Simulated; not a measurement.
# Interface layers in Ag/MgO/Ti, part 7 of 7

What does a monolayer at the interface do to tunnelling in Ag/MgO/Ti? The lower electrode is Ag fcc(111), the upper one Ti hcp(0001); the barrier is MgO rock salt(111) (O and Mg faces). In the first transport cell, after relaxation, the nearest pair of electrode and barrier is Ag–O at 2.09 Å, along the normal, at the lower face and Ti–Mg at 3.23 Å, at a slant, at the upper one. Added layers are forced onto the same net, whatever their own spacing. All share a net of side 2.97 Å, which strains the lower electrode by +1.2 %, the upper one by +1.4 % and the barrier by -1.2 %, against typed lattice constants near PBE's. The first steps treat the bulk electrodes alone.

PBE DFT, plane waves, PAW files (the session's first sound run).

So far. Step 11 (Transmission over a wide range of energy, inserted 1 …): At the Fermi level the transmission is 8.8e-5 (up) and 2.5e-4 (down), as a zone mean for one spin on this coarse mesh. In the worse lead the potential repeats within 22 meV, which the program lets pass. Step 12 (Conductance, inserted 1 monolayer of Co at the left …): G = 3.1e11 S/m² (1/G = 3.27 Ω µm²), 1.3 times the clean junction, a change inside the error estimates. The largest error estimate is 48 %, from the leads' potential steps.

## (14) A repeat with changed settings: kpoints.mp_grid.shift = [0.5, 0.5, 0.0]

This step: PBE DFT, plane waves, PAW files; ballistic transmission by layer matching between semi-infinite leads; changed: kpoints.mp_grid.shift = [0.5, 0.5, 0.0].

System of this step: Ag/MgO/Ti. The cell holds 25 atoms: 8 Ag, 3 O, 3 Mg and 11 Ti. Its edges and angles: a = 2.970 Å, b = 2.970 Å, c = 64.304 Å, α = 90.0°, β = 90.0°, γ = 120.0°. Regions: left electrode, 8 atoms (8 Ag); barrier, 6 atoms (3 O and 3 Mg); right electrode, 11 atoms (11 Ti). Vacuum lies along c.

This run repeats an earlier one, its twin (the spectrum run, 6 atomic planes between the electrodes, clean), with one setting changed (kpoints.mp_grid.shift; files written aside). It is meant to test whether the SCF mesh is converged. Where the input is shown as a difference, that is against the step before, not the twin.

File input.yaml:

```yaml
crystal:
  lattice:
    - [2.97, 0.0, 0.0]
    - [-1.485, 2.5720954492, 0.0]
    - [0.0, 0.0, 64.3035633397]
  atoms:
    - { symbol: Ag, position: [0.66666667, 0.33333333, 0.1088586641] }
    - { symbol: Ag, position: [0.0, 0.0, 0.1456888676] }
    - { symbol: Ag, position: [0.33333333, 0.66666667, 0.1825190712] }
    - { symbol: Ag, position: [0.66666667, 0.33333333, 0.2193492748] }
    - { symbol: Ag, position: [0.0, 0.0, 0.2561794784] }
    - { symbol: Ag, position: [0.33333333, 0.66666667, 0.293009682] }
    - { symbol: Ag, position: [0.66666667, 0.33333333, 0.3298398856] }
    - { symbol: Ag, position: [0.0, 0.0, 0.3659319506] }
    - { symbol: O, position: [0.0, 0.0, 0.3984067946] }
    - { symbol: Mg, position: [0.33333333, 0.66666667, 0.4128695498] }
    - { symbol: O, position: [0.66666667, 0.33333333, 0.4359320662] }
    - { symbol: Mg, position: [0.0, 0.0, 0.4518377846] }
    - { symbol: O, position: [0.33333333, 0.66666667, 0.47471971] }
    - { symbol: Mg, position: [0.66666667, 0.33333333, 0.4910548128] }
    - { symbol: Ti, position: [0.0, 0.0, 0.5337087706] }
    - { symbol: Ti, position: [0.33333333, 0.66666667, 0.5681141987] }
    - { symbol: Ti, position: [0.0, 0.0, 0.6040061028] }
    - { symbol: Ti, position: [0.33333333, 0.66666667, 0.639898007] }
    - { symbol: Ti, position: [0.0, 0.0, 0.6757899111] }
    - { symbol: Ti, position: [0.33333333, 0.66666667, 0.7116818153] }
    - { symbol: Ti, position: [0.0, 0.0, 0.7475737194] }
    - { symbol: Ti, position: [0.33333333, 0.66666667, 0.7834656235] }
    - { symbol: Ti, position: [0.0, 0.0, 0.8193575277] }
    - { symbol: Ti, position: [0.33333333, 0.66666667, 0.8552494318] }
    - { symbol: Ti, position: [0.0, 0.0, 0.8911413359] }
kpoints:
  mp_grid: { grid: [12, 12, 1], shift: [0.5, 0.5, 0.0] }
scf:
  occupations: { method: fermi_dirac, width: 0.1 }
  max_iter: 150
hamiltonian:
  xc: pbe
output:
  transmission:
    kmesh: [18, 18]
    e_range: [-4, 2]
    de: 0.1
    leads: [[3, 4], [19, 21]]
  dos: { projected: true, e_range: [-6, 5], de: 0.05 }
  write_potential: true
  write_density: true
  volumetric_format: npy
```

On the command line:

```console
dft run input.yaml --threads 4 --pin off --max-ram 12288MiB --backend cpu --events-out ev --progress --plain --runs-dir out
```

Numbers of over 12 decimals in the logs are rounded to 6 here.

The program printed:

```text
Warning: crystal.symmetry: narrowed to the stabiliser of the k-point mesh — unitary ops 6 → 2; excluded 4 operations that carry a point of the 12×12×1 mesh (shift [0.5, 0.5, 0]) off the mesh (the run samples exactly the mesh kpoints.mp_grid names, as under crystal.symmetry.detect: false, and its converged state has the mesh's symmetry, not the crystal's; ε∞, the Born charges and the force constants of a linear response (`dielectric:` by the response, `phonons.method: dfpt`) are averaged over those of the crystal's operations that the state keeps within a tolerance, where `mesh_tensors`, `unaveraged_element` or `gamma_mean_max_change_ev_ang2` stands beside them; [rest of the remark cut]
[...]
Crystal: 25 atoms, lattice volume = 491.223 Å³
Basis set: ecut = 420 eV, 9383 PW (Γ)
Bands: 200, of which v1, the nominal top of the filled ones, is band 166 counted from 1 (165 counted from 0)
Symmetry: 2 space group operations
k-points: 42 of 144 (time reversal used)
[...]
SCF iter   1: F=—  HF=-95700.447160 eV  |F-HF|=—  |Δ(HF+E_count)|=         —  Δρ=2.26e-2  dr2=5.31e2  ethr=1.77e-3  ⟨swp⟩=5.5  Hψ=28257  notcnv=0  defer=2
[...]
SCF iter  13: F=-95698.909608 eV  HF=-95698.909608 eV  |F-HF|=7.89e-8  |Δ(HF+E_count)|=   2.07e-8  Δρ=1.30e-6  dr2=8.30e-8  ethr=3.01e-11  ⟨swp⟩=6.2  Hψ=21738  notcnv=0
SCF 1 converged in 13 iterations: F = -95698.909608 eV  dr2 = 8.30e-8
[...]
transmission: 432 of 4277 steps passed
transmission: 859 of 4277 steps passed
[...]
transmission: 4277 of 4277 steps passed
[...]
SCF converged after 13 iterations
Free energy (F): -95698.909608 eV
[...]
Internal energy: -95698.319239 eV  (E = F + TS)
E sigma→0 (E₀):  -95698.614424 eV
Entropy (-TS):   -0.590369 eV (-23.615 meV/atom)
Fermi energy:    10.173646 eV
[...]
--- Band table (eV; the first three rows and the last of 42) ---
  k-point 0: bands = [... 162 lower, 10.3225, 10.4325, 10.5256, 10.5454, 10.6471, 10.6613, 10.6780, 10.6945, ... 30 higher]
  k-point 1: bands = [... 162 lower, 10.0527, 10.1453, 10.2545, 10.2564, 10.2704, 10.3038, 10.3628, 10.4284, ... 30 higher]
  k-point 2: bands = [... 162 lower, 9.8318, 9.8686, 9.8891, 9.9130, 9.9367, 10.0217, 10.1384, 10.4905, ... 30 higher]
  k-point 41: bands = [... 162 lower, 9.8574, 10.0012, 10.2181, 10.4193, 10.6402, 10.6868, 10.7506, 10.9293, ... 30 higher]
--- Transmission ---
  basis      : 61 plane waves across, 47 finite elements along
  points     : 91, standing for a mesh of 18 x 18
[...]
channels       : 8.240741e-1 a spin
[...]
slowest decay  : 0.0647 /Å at (0.0000, 0.0000)
[...]
channels       : 5.679012e-1 a spin
[...]
slowest decay  : 0.0297 /Å at (0.3333, 0.1667)
  junction   : crystal 0 to crystal 1, 14.59 to 43.00 Å
    transmission   : 1.939873e-4 a spin
[...]
```

Wall time 8.4 min (4 threads of Arm Neoverse V1, shared host); peak memory 5.3 GiB.

Numbers from this step:

```yaml
free_energy: -95698.9096 eV
fermi_energy: 10.17 eV
transmission_at_the_fermi_level_a_spin_zone_mean: 1.94e-4
channels_of_the_lower_lead: 0.8241
channels_of_the_upper_lead: 0.5679
potential_step_in_the_lower_lead: 8.8 meV
potential_step_in_the_upper_lead: 16.1 meV
```

One spin. The transmission, zone mean by energy, zero at the Fermi level:

energy (eV), transmission, zone mean and a bar:
```
    -4.00      0.051 ########
    -3.80      0.077 #############
    -3.70      0.064 ###########
    -3.50      0.083 ##############
    -3.40      0.087 ##############
    -3.30      0.107 ##################
    -3.20      0.085 ##############
    -3.00      0.142 #######################
    -2.90      0.182 ##############################
    -2.70      0.120 ####################
    -2.50      0.092 ###############
    -2.40      0.066 ###########
    -2.20      0.041 #######
    -2.10      0.033 #####
    -1.90      0.016 ###
    -1.70      0.007 #
    -1.60      0.001 
    -1.40      0.001 
    -1.20      0.016 ###
    -1.10      0.007 #
    -0.90      0.007 #
    -0.80      0.007 #
    -0.60      0.002 
    -0.40      0.000 
    -0.30      0.000 
    -0.10      0.000 
     0.00      0.000 
     0.10      0.000 
     0.20      0.000 
     0.40      0.000 
     0.50      0.000 
     0.70      0.001 
     0.90      0.000 
     1.00      0.000 
     1.20      0.000 
     1.40      0.000 
     1.50      0.000 
     1.70      0.000 
     1.80      0.000 
     2.00      0.000
```

One spin. The open channels, zone mean by energy, zero at the Fermi level:

```
energy (eV)  lower lead  upper lead
      -4.00        2.05       0.336
      -3.80        2.16       0.373
      -3.70        2.17       0.373
      -3.50        1.98       0.392
      -3.40        1.98       0.466
      -3.20        1.85       0.503
      -3.00        1.80       0.522
      -2.90       0.929       0.522
      -2.70       0.392       0.651
      -2.50       0.429       0.741
      -2.40       0.503       0.833
      -2.20       0.522       0.880
      -2.10       0.522       0.815
      -1.90       0.522       0.741
      -1.70       0.522       0.676
      -1.60       0.614       0.645
      -1.40       0.651       0.546
      -1.20       0.651       0.812
      -1.10       0.670       0.985
      -0.90       0.670        1.36
      -0.80       0.670        1.45
      -0.60       0.781        1.48
      -0.40       0.818       0.463
      -0.30       0.827       0.463
      -0.10       0.824       0.586
       0.00       0.824       0.568
       0.10       0.806       0.722
       0.20       0.806       0.852
       0.40       0.880        1.14
       0.50       0.898        1.31
       0.70       0.880        1.32
       0.90       0.880        1.35
       1.00       0.880        1.34
       1.20       0.843        1.15
       1.40       0.843        1.01
       1.50       0.824        1.11
       1.70       0.870        1.11
       1.80       0.870        1.06
       2.00       0.852        1.19
```

Transmission over k1 and k2. At 0.0000 eV from the Fermi level.

Values in units of 1e-3, 12 rows by 16 columns, each cell a mean:
```
0.0 0.0 0.0 0.0 0.0 0.0 0.0 0.0 0.0 0.0 0.0 0.0 0.0 0.0 0.0 0.0
0.0 0.0 0.0 0.0 0.0 0.0 0.0 0.0 0.0 0.0 0.0 0.0 0.0 0.0 0.0 0.0
0.0 0.0 0.0 0.0 0.0 0.0 0.0 0.0 0.0 0.0 0.0 0.0 0.0 0.0 0.0 0.0
0.0 0.0 0.0 0.0 0.0 0.2 0.1 0.1 0.2 0.0 0.0 0.0 0.0 0.0 0.0 0.0
0.0 0.0 0.0 0.0 0.0 0.1 3.3 3.3 3.1 1.2 0.0 0.0 0.0 0.0 0.0 0.0
0.0 0.0 0.0 0.0 0.0 0.2 3.3 1.7 0.7 2.4 2.0 0.2 0.0 0.0 0.0 0.0
0.0 0.0 0.0 0.0 0.0 0.0 0.1 2.5 2.4 2.7 2.8 0.1 0.0 0.0 0.0 0.0
0.0 0.0 0.0 0.0 0.0 0.0 0.0 0.0 1.7 1.5 1.1 0.2 0.0 0.0 0.0 0.0
0.0 0.0 0.0 0.0 0.0 0.0 0.0 0.0 0.0 0.0 0.0 0.0 0.0 0.0 0.0 0.0
0.0 0.0 0.0 0.0 0.0 0.0 0.0 0.0 0.0 0.0 0.0 0.0 0.0 0.0 0.0 0.0
0.0 0.0 0.0 0.0 0.0 0.0 0.0 0.0 0.0 0.0 0.0 0.0 0.0 0.0 0.0 0.0
0.0 0.0 0.0 0.0 0.0 0.0 0.0 0.0 0.0 0.0 0.0 0.0 0.0 0.0 0.0 0.0
```
Columns: k1 (b1) from -0.5 to 0.444; rows upwards: k2 (b2) from -0.5 to 0.444.

Open channels of the lower lead over k1 and k2. At 0.0000 eV from the Fermi level.

Ten even steps from '_' (0.00) to '@' (1.00):
```
@@@@@@@@@@@@@@@@@@@@@@______________
@@@@@@@@@@@@@@@@@@@@@@@@____________
@@@@@@@@@@@@@@@@@@@@@@@@@@__________
@@@@@@@@@@@@@@@@@@@@@@@@@@@@________
@@@@@@@@@@@@@@@@@@@@@@@@@@@@@@______
@@@@@@@@@@@@@@@@@@@@@@@@@@@@@@@@____
@@@@@@@@@@@@@@@@@@@@@@@@@@@@@@@@@@__
@@@@@@@@@@@@@@@@@@@@@@@@@@@@@@@@@@@@
@@@@@@@@@@@@@@@@@@__@@@@@@@@@@@@@@@@
@@@@@@@@@@@@@@@@@@@@@@@@@@@@@@@@@@@@
@@__@@@@@@@@@@@@@@@@@@@@@@@@@@@@@@@@
@@____@@@@@@@@@@@@@@@@@@@@@@@@@@@@@@
@@______@@@@@@@@@@@@@@@@@@@@@@@@@@@@
@@________@@@@@@@@@@@@@@@@@@@@@@@@@@
@@__________@@@@@@@@@@@@@@@@@@@@@@@@
@@____________@@@@@@@@@@@@@@@@@@@@@@
@@______________@@@@@@@@@@@@@@@@@@@@
@@@@@@@@@@@@@@@@@@@@@@@@@@@@@@@@@@@@
```
Columns: k1 (b1) from -0.5 to 0.444; rows upwards: k2 (b2) from -0.5 to 0.444.

Open channels of the upper lead over k1 and k2. At 0.0000 eV from the Fermi level.

Ten even steps from '_' (0.00) to '@' (2.00):
```
________________________@@@@@@@@@@__
________________________@@@@@@@@@@@@
__________________________@@@@@@@@@@
@@________________________@@@@@@@@@@
@@__________________________@@@@@@@@
____________@@++++@@____________@@@@
____________++@@@@@@++______________
____________++@@@@@@@@++____________
____________@@@@@@__@@@@@@__________
______________++@@@@@@@@++__________
________________++@@@@@@++__________
__@@@@____________@@++++@@__________
@@@@@@@@@@__________________________
@@@@@@@@@@@@________________________
__@@@@@@@@@@________________________
__@@@@@@@@@@@@______________________
____@@@@@@@@@@______________________
________@@@@______________@@@@______
```
Columns: k1 (b1) from -0.5 to 0.444; rows upwards: k2 (b2) from -0.5 to 0.444.

Projected DOS an atom over height of the atomic layer and energy from the Fermi level. Layers: Ag Ag Ag Ag Ag Ag Ag Ag O Mg O Mg O Mg Ti Ti Ti Ti Ti Ti Ti Ti Ti Ti Ti; projections on atoms miss part of the total, and the computed bands can run out at the top of the range; a column is the mean of 2 neighbouring layers, the last of those left over.

Ten even steps from '0' (0.00 states/eV) to '9' (4.15 states/eV), each cell a mean:
```
0000000222224
0000000433334
0000000555554
0000000655455
0000000345546
0000000222226
0000300322223
0001300243344
0001200433333
0000010222322
0001120333332
0001010222221
0003010122211
7668022001100
9787012000000
8887011000000
8777011000000
9998101000000
6776001000000
6556012000000
7785001000000
3661002000000
```
Columns: height of the atomic layer (Å) from 8.18 to 57.3 (not evenly spaced); rows upwards: energy from the Fermi level (eV) from -6 to 1.95.

The transmission at the Fermi level, both spins, is 3.9e-4 against 3.9e-4 in the twin: no change within 1 %, at 2.6 times the CPU time.

## (15) What came out

```json
{"conductance, clean": "2.4e11 S/m²", "conductance, 2 monolayer of Ta at the left face": "9.1e10 S/m²", "conductance, 1 monolayer of Co at the left face": "3.1e11 S/m²"}
```

With 2 monolayer of Ta at the left face the conductance is 0.37 times that of the clean junction. With 1 monolayer of Co at the left face the conductance is 1.3 times that of the clean junction, a change inside the error estimates. The program's largest error estimate on these conductances is 66 %, from the mesh across the current, in the run that gave 9.1e10 S/m². In 2 of these 3 runs a lead's potential steps by more than 25 meV, which the program flags as too much. No spin-orbit coupling, phonons, disorder or image charges enter; the interfaces are ordered, one cell wide and lattice-matched by strain. Semilocal gaps are too small, which can bring a band edge of the barrier nearer to the Fermi level than it is.

[Logs are printed without paths, hosts, clocks, repeated set-up lines and the standing remarks that a program may print on its own settings, such as how far it seeks lower states.]

[Hosts, paths, dates, database ids (printed as entryN), source tags and the programs' standing remarks are cut or masked in the printed files.]
